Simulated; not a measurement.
# Simulated STM of W(100)-(3x1)-I, hollow site, part 3 of 4

What would an STM show on W(100)-(3x1)-I, hollow site at several biases?

Plane-wave DFT, PBE-D3(BJ), built-in PAW (the session's first sound run).

So far, work function, upper face (eV): step 2 (relaxation) 3.72.

## Step 3: Band densities for the images (continued)

Level of this step: plane-wave DFT, PBE-D3(BJ), built-in PAW; Tersoff-Hamann images.

Band density in the ca plane at fractional y = 0.500, with atoms of W and I within 0.2 Å of it.

Ten steps, logarithmic in the rise over the least value, from '0' (0.000 Å⁻³) to '9' (0.074 Å⁻³), each cell a mean:
```
99876555666666556677776544322111000000000000
88877767776667668877666544321110000000000000
67778989976678989876655543321110000000000000
66677989966668989866555443221110000000000000
66778999976678999877655543221110000000000000
77788888876678987887776543221110000000000000
88877656666666656778887654321110000000000000
99875445556665434678998654321110000000000000
99876555566666545678987654321110000000000000
88888767766677876788877654321110000000000000
77788989976678998887665543221110000000000000
66677999966667999876655443221110000000000000
66778989976678999876555443221110000000000000
77778878876678878877665543321110000000000000
88877656666666557777776544321111000000000000
99875445666666555577876544322111000000000000
99876555666666655578876544332211000000000000
88877777776677777777765544443211100000000000
67778989976679989877655644554321100000000000
66666999866679989876546506555321100000000000
66677999976679989876545635555321100000000000
77778889876678988877665554554321100000000000
88877666666677666678876544433211100000000000
99875445666666554568876544322111000000000000
```
Columns run along c (16.0 Å, from fractional 0.30 to 0.93 of the cell), rows up along a (9.5 Å). Atoms in or near the plane, at fractional coordinates: W at (0.40, 0.17), W at (0.40, 0.50), W at (0.40, 0.83), W at (0.52, 0.17), W at (0.52, 0.50), W at (0.52, 0.83), I at (0.66, 0.17).

Band density in the ca plane at fractional y = 0.500, with atoms of W and I within 0.2 Å of it.

Ten steps, logarithmic in the rise over the least value, from '0' (0.00 Å⁻³) to '9' (0.16 Å⁻³), each cell a mean:
```
88776556666676666667766543211000000000000000
77777767776677767877665543210000000000000000
67778989976678989977655433210000000000000000
66777999966668999877655432210000000000000000
66778999976678999877665432210000000000000000
77788988877778988887765543210000000000000000
78777656776677656777776543210000000000000000
88776555666666545677876543210000000000000000
88776555666666545677876543210000000000000000
77778767777777767887776543210000000000000000
67788999976678999987765432210000000000000000
66777999966668999877655432210000000000000000
66778999976678999977655432210000000000000000
67788878876678878877665443210000000000000000
77777656776677666777766543211000000000000000
88776555666676655567776543221100000000000000
88776556666777655667765543332110000000000000
77778767876777777777655554443210000000000000
66778999976679999887645644555321000000000000
66777999866679999887545536565421000000000000
66778999976679999887545645565421000000000000
67778988876678888887655554554321000000000000
77777656776777766777765544433210000000000000
88776555666676655567776543221100000000000000
```
Columns run along c (16.0 Å, from fractional 0.30 to 0.93 of the cell), rows up along a (9.5 Å). Atoms in or near the plane, at fractional coordinates: W at (0.40, 0.17), W at (0.40, 0.50), W at (0.40, 0.83), W at (0.52, 0.17), W at (0.52, 0.50), W at (0.52, 0.83), I at (0.66, 0.17).

By hand: a state at energy E under a flat barrier decays with κ = 0.512 √(barrier in eV) Å⁻¹. For the window at +0.2 V the mean barrier is 3.74 − (+0.10) = 3.64 eV, so κ = 0.98 Å⁻¹ for states at the zone centre; the fit gives 1.12 Å⁻¹. It is larger, as for states with momentum along the surface, which decay faster.

Over the biases and setpoints the corrugation runs from 0.76 to 1.3 Å.

## Step 4: Another functional: hamiltonian.xc = "lda"

This step: plane-wave DFT, LDA, built-in PAW; Tersoff-Hamann images, but for the change named below.

The geometry is kept and the functional is LDA; other changes against the main runs: but for the change named below files and no dispersion term, which doesn't act on the electrons.

The input, input.yaml:

```yaml
crystal:
  lattice:
    - [9.48, 0.0, 0.0]
    - [0.0, 3.16, 0.0]
    - [0.0, 0.0, 25.4246861999]
  atoms:
    - { symbol: W, position: [1.7e-09, 0.0, 0.3343207438] }
    - { symbol: W, position: [0.3333333317, 0.0, 0.3343207438] }
    - { symbol: W, position: [0.6666666667, 0.0, 0.3343207438] }
    - { symbol: W, position: [0.1666666667, 0.5, 0.3964650702] }
    - { symbol: W, position: [0.5000000017, 0.5, 0.3964650702] }
    - { symbol: W, position: [0.8333333317, 0.5, 0.3964650702] }
    - { symbol: W, position: [-0.0020468991, 0.0, 0.4579226821] }
    - { symbol: W, position: [0.3353802325, 0.0, 0.4579226821] }
    - { symbol: W, position: [0.6666666667, 0.0, 0.4581149372] }
    - { symbol: W, position: [0.1666666667, 0.5, 0.5182655335] }
    - { symbol: W, position: [0.5004628897, 0.5, 0.5227534879] }
    - { symbol: W, position: [0.8328704436, 0.5, 0.5227534879] }
    - { symbol: W, position: [0.0131061145, 0.0, 0.5803045734] }
    - { symbol: W, position: [0.3202272189, 0.0, 0.5803045734] }
    - { symbol: W, position: [0.6666666667, 0.0, 0.5781082071] }
    - { symbol: I, position: [0.1666666667, 0.5, 0.6585518805] }
kpoints:
  mp_grid: { grid: [8, 20, 1] }
hamiltonian:
  xc: lda
scf:
  occupations: { method: fermi_dirac, width: 0.05 }
  convergence: { dr2_threshold: 1.0e-09 }
  n_extra_bands: 31
efield:
  axis: 3
  dipole_correction: true
  ramp_position: 0.97
  ramp_width: 0.06
output:
  band_densities: [{ e_range: [-0.7, 0] }, { e_range: [0, 0.7] }]
  write_potential: true
  write_density: true
  volumetric_format: npy
```

Run with:

```console
$ dft run input.yaml --threads 4 --pin off --max-ram 12288MiB --backend cpu --events-out ev --progress --plain --runs-dir out
```

Numbers of over 12 decimals in the logs are rounded to 6 here.

Log:

```text
[...]
Crystal: 16 atoms, lattice volume = 761.642 Å³
Basis set: ecut = 420 eV, 14913 PW (Γ)
Bands: 145, of which v1, the nominal top of the filled ones, is band 114 counted from 1 (113 counted from 0)
Symmetry: 4 space group operations
[...]
k-points: 55 of 160
[...]
SCF iter   1: F=—  HF=-159288.307637 eV  |F-HF|=—  |Δ(HF+E_count)|=         —  Δρ=7.47e-3  dr2=1.18e0  ethr=1.77e-3  p=0.086 e·Å  D=2.04e-2 V/Å  ΔV_dip=-0.52 eV  dr2_dipole=5.83e-2  V_vac-E_F(+/−)=4.16/4.68 eV  ⟨swp⟩=9.7  Hψ=37676  notcnv=0  defer=295
[...]
SCF iter  12: F=-159288.152060 eV  HF=-159288.152060 eV  |F-HF|=0.00e0  |Δ(HF+E_count)|=   1.08e-9  Δρ=1.23e-7  dr2=3.51e-10  ethr=1.00e-12  p=0.086 e·Å  D=2.04e-2 V/Å  ΔV_dip=-0.52 eV  dr2_dipole=1.87e-11  V_vac-E_F(+/−)=4.02/4.54 eV  ⟨swp⟩=14.1  Hψ=26843  notcnv=0
SCF 1 converged in 12 iterations: F = -159288.152060 eV  dr2 = 3.51e-10
[...]
SCF converged after 12 iterations
Free energy (F): -159288.152060 eV
[...]
Internal energy: -159288.014745 eV  (E = F + TS)
E sigma→0 (E₀):  -159288.083402 eV
Entropy (-TS):   -0.137316 eV (-8.582 meV/atom)
Fermi energy:    4.658368 eV
Dipole field:    D = 0.020397 V/Å  (p = 0.085853 e·Å, saw-weighted, corrected)
Work function:   Φ+ = 4.0236 eV   Φ− = 4.5422 eV
[...]
--- Band table (eV; the first three rows and the last of 55) ---
  k-point 0: bands = [... 110 lower, 4.0985, 4.1700, 4.3723, 4.4171, 4.7222, 4.8233, 4.9312, 5.0697, ... 27 higher]
  k-point 1: bands = [... 110 lower, 4.1212, 4.1781, 4.3860, 4.4634, 4.5143, 4.8269, 4.8897, 4.9953, ... 27 higher]
  k-point 2: bands = [... 110 lower, 4.1670, 4.1804, 4.2821, 4.4375, 4.5987, 4.7107, 4.7382, 5.0541, ... 27 higher]
  k-point 54: bands = [... 110 lower, 4.5635, 4.7452, 4.8632, 4.8911, 5.2832, 5.5437, 5.7732, 5.9626, ... 27 higher]
--- Band densities, each state counted as filled ---
  window                                       electrons  max residual (eV)  cut levels
  e_range: [-0.7, 0]                           11.837500             4.5e-6           0
  e_range: [0, 0.7]                             9.587500             4.7e-4           0
```

Wall time 3.7 min (4 threads of Intel Xeon Platinum 8259CL at 2.50GHz (Skylake/Cascade Lake), shared host); peak memory 6.4 GiB.

This step gave:

| Item | Value |
| --- | --- |
| energy at zero smearing | -159288.0834 eV |
| work function, upper face | 4.024 eV |
| work function, lower face | 4.542 eV |
| dipole along the normal | 0.08585 e·Å |
| decay constant at -0.7 V | 1.197 Å⁻¹ |
| decay constant at +0.7 V | 1.073 Å⁻¹ |
| step between the vacuum levels | -0.5186 eV |

Tip height over the top atom over a1 and a2. Constant current at the density 1.219e-04 e/Å^3, sample bias -0.7 V.

Ten even steps from '0' (1.85 Å) to '9' (2.96 Å):
```
6899998653210000011346
6899998653210000011346
6899998653210000001246
6899998643210000001245
6799998643210000001245
6799997643110000001235
5789997642110000001235
5789987642100000001235
5789987542100000001235
5789987532100000001234
5789987532100000001134
5789987532100000001134
5789987532100000001134
5789987532100000001234
5789987542100000001235
5789987642100000001235
5789997642110000001235
6799997643110000001235
6799998643210000001245
6899998643210000001245
6899998653210000001246
6899998653210000011346
6899998653210000011346
6899998653210000011346
```
Columns: a1 from 0 to 0.984; rows upwards: a2 from 0 to 0.958.

Tip height over the top atom over a1 and a2. Constant current at the density 1.706e-04 e/Å^3, sample bias +0.7 V.

Values in Å, 12 rows by 16 columns, each cell a mean:
```
2.50 2.77 2.92 2.91 2.76 2.43 2.07 1.88 1.87 1.92 1.96 1.94 1.89 1.85 1.97 2.26
2.52 2.80 2.94 2.93 2.79 2.45 2.07 1.87 1.86 1.92 1.96 1.94 1.88 1.84 1.96 2.28
2.55 2.83 2.98 2.97 2.82 2.48 2.08 1.85 1.85 1.92 1.96 1.94 1.88 1.83 1.95 2.30
2.59 2.87 3.01 3.00 2.85 2.51 2.08 1.83 1.84 1.92 1.96 1.94 1.87 1.81 1.94 2.32
2.61 2.89 3.03 3.03 2.88 2.53 2.08 1.81 1.83 1.91 1.96 1.94 1.87 1.79 1.93 2.33
2.62 2.90 3.05 3.04 2.89 2.54 2.08 1.80 1.82 1.91 1.96 1.94 1.86 1.78 1.92 2.34
2.62 2.90 3.04 3.03 2.89 2.54 2.08 1.80 1.82 1.91 1.96 1.94 1.86 1.78 1.92 2.33
2.60 2.88 3.02 3.02 2.87 2.52 2.08 1.82 1.83 1.91 1.96 1.94 1.87 1.80 1.93 2.32
2.57 2.85 2.99 2.99 2.84 2.50 2.08 1.84 1.84 1.92 1.96 1.94 1.88 1.82 1.95 2.31
2.54 2.81 2.96 2.95 2.80 2.47 2.08 1.86 1.85 1.92 1.96 1.94 1.88 1.84 1.96 2.29
2.51 2.78 2.93 2.92 2.77 2.44 2.07 1.87 1.86 1.92 1.96 1.94 1.89 1.85 1.96 2.27
2.49 2.76 2.91 2.90 2.75 2.43 2.07 1.88 1.87 1.92 1.96 1.94 1.89 1.86 1.97 2.26
```
Columns: a1 from 0 to 0.984; rows upwards: a2 from 0 to 0.958.

The work function comes to 4.02 eV, +0.29 eV from the first level.

## Step 5: Another functional: hamiltonian.xc = "r2scan"

This step: plane-wave DFT, r2SCAN, built-in PAW; Tersoff-Hamann images, but for the change named below.

The geometry is kept and the functional is r2SCAN; other changes against the main runs: but for the change named below files, cutoff 420 → 500 and no dispersion term, which doesn't act on the electrons.

input.yaml: that of step 4 with these lines changed.

```diff
@@ -25,3 +25,3 @@
 hamiltonian:
-  xc: lda
+  xc: r2scan
 scf:
```

Log:

```text
[...]
Crystal: 16 atoms, lattice volume = 761.642 Å³
Basis set: ecut = 500 eV, 19365 PW (Γ), exchange–correlation on 288×96×768 points (64 copies of the dense FFT grid, shifted against one another)
Bands: 145, of which v1, the nominal top of the filled ones, is band 114 counted from 1 (113 counted from 0)
Symmetry: 4 space group operations
[...]
k-points: 55 of 160
[...]
SCF iter   1: F=—  HF=-163472.215463 eV  |F-HF|=—  |Δ(HF+E_count)|=         —  Δρ=7.31e-3  dr2=1.49e0  dr2_τ=7.29e-1  ethr=1.77e-3  p=0.086 e·Å  D=2.04e-2 V/Å  ΔV_dip=-0.52 eV  dr2_dipole=5.42e-2  V_vac-E_F(+/−)=3.92/4.44 eV  ⟨swp⟩=9.8  Hψ=37812  notcnv=0  defer=358
[...]
SCF iter  13: F=-163472.315732 eV  HF=-163472.315732 eV  |F-HF|=8.15e-10  |Δ(HF+E_count)|=  9.31e-10  Δρ=1.30e-7  dr2=1.80e-10  dr2_τ=1.75e-11  ethr=1.00e-12  p=0.080 e·Å  D=1.91e-2 V/Å  ΔV_dip=-0.49 eV  dr2_dipole=1.53e-13  V_vac-E_F(+/−)=3.73/4.22 eV  ⟨swp⟩=15.7  Hψ=29354  notcnv=0
SCF 1 converged in 13 iterations: F = -163472.315732 eV  dr2 = 1.80e-10
[...]
SCF converged after 13 iterations
Free energy (F): -163472.315732 eV
[...]
Internal energy: -163472.181930 eV  (E = F + TS)
E sigma→0 (E₀):  -163472.248831 eV
Entropy (-TS):   -0.133802 eV (-8.363 meV/atom)
Fermi energy:    4.936886 eV
Dipole field:    D = 0.019080 V/Å  (p = 0.080311 e·Å, saw-weighted, corrected)
Work function:   Φ+ = 3.7339 eV   Φ− = 4.2190 eV
[...]
--- Band table (eV; the first three rows and the last of 55) ---
  k-point 0: bands = [... 110 lower, 4.3282, 4.3800, 4.7112, 4.7991, 4.9684, 5.1056, 5.1754, 5.3655, ... 27 higher]
  k-point 1: bands = [... 110 lower, 4.3675, 4.4254, 4.6960, 4.7085, 4.8826, 5.1163, 5.1818, 5.2951, ... 27 higher]
  k-point 2: bands = [... 110 lower, 4.4150, 4.4581, 4.5209, 4.7133, 4.8954, 4.9941, 5.0962, 5.3629, ... 27 higher]
  k-point 54: bands = [... 110 lower, 4.7682, 5.0846, 5.0973, 5.1517, 5.5491, 5.9677, 6.1213, 6.3357, ... 27 higher]
--- Band densities, each state counted as filled ---
  window                                       electrons  max residual (eV)  cut levels
  e_range: [-0.7, 0]                           11.287500             3.9e-6           0
  e_range: [0, 0.7]                             8.762500             3.1e-4           0
```

Elapsed: 6.8 min, on 4 threads; peak memory 9.1 GiB; 27 min of CPU time.

Numbers from this step:

| Property | Result |
| --- | --- |
| energy at zero smearing | -163472.2488 eV |
| work function, upper face | 3.734 eV |
| work function, lower face | 4.219 eV |
| dipole along the normal | 0.08031 e·Å |
| decay constant at -0.7 V | 1.183 Å⁻¹ |
| decay constant at +0.7 V | 1.068 Å⁻¹ |
| step between the vacuum levels | -0.4851 eV |

Tip height over the top atom over a1 and a2. Constant current at the density 1.024e-04 e/Å^3, sample bias -0.7 V.

Ten even steps from '_' (1.95 Å) to '@' (2.96 Å):
```
**##%%@@@@@@%%##**==--::..______________..::--==
**##%%@@@@@@%%##**==--::..______________..::--==
**##%%@@@@@@%%##**==--::..______________..::--==
**##%%@@@@@@%%##**==--::..______________..::--==
++##%%@@@@@@%%##++==--::..______________..::--==
++##%%@@@@@@%%##++==::....______________....::==
++**%%@@@@@@%%**++--::....______________....::--
++**%%@@@@@@%%**++--::....______________....::--
==**##%%@@%%##**==--::..__________________..::--
==**##%%@@%%##**==--::..__________________..::--
==**##%%%%%%##**==::....__________________....::
==**##%%%%%%##**==::....__________________....::
==**##%%%%%%##**==::....__________________....::
==**##%%@@%%##**==--::..__________________..::--
==**##%%@@%%##**==--::..__________________..::--
++**%%@@@@@@%%**++--::....______________....::--
++**%%@@@@@@%%**++--::....______________....::--
++##%%@@@@@@%%##++==::....______________....::==
++##%%@@@@@@%%##++==--::..______________..::--==
**##%%@@@@@@%%##**==--::..______________..::--==
**##%%@@@@@@%%##**==--::..______________..::--==
**##%%@@@@@@%%##**==--::..______________..::--==
**##%%@@@@@@%%##**==--::..______________..::--==
**##@@@@@@@@@@##**==--::....__________....::--==
```
Columns: a1 from 0 to 0.958; rows upwards: a2 from 0 to 0.958.

Tip height over the top atom over a1 and a2. Constant current at the density 1.302e-04 e/Å^3, sample bias +0.7 V.

Ten even steps from '0' (1.84 Å) to '9' (3.04 Å):
```
567888765310000000000013
568888865310000000000013
568898865310000000000013
578898875310000000000013
578999875310000000000013
578999875310000010000013
578999875310000010000013
578999875310000111000013
578999875310000111000013
578999875310000111000013
579999975310000111000013
579999975310000111000013
579999975310000111000013
578999875310000111000013
578999875310000111000013
578999875310000111000013
578999875310000010000013
578999875310000010000013
578999875310000000000013
578898875310000000000013
568898865310000000000013
568888865310000000000013
567888765310000000000013
567888765310000000000013
```
Columns: a1 from 0 to 0.958; rows upwards: a2 from 0 to 0.958.

The work function comes to 3.73 eV, -0.00 eV from the first level.

(Continued in part 4 of 4.)

[Logs are printed without paths, hosts, clocks, repeated set-up lines and the standing remarks that a program may print on its own settings, such as how far it seeks lower states.]

[Hosts, paths, dates, database ids (printed as entryN), source tags and the programs' standing remarks are cut or masked in the printed files.]
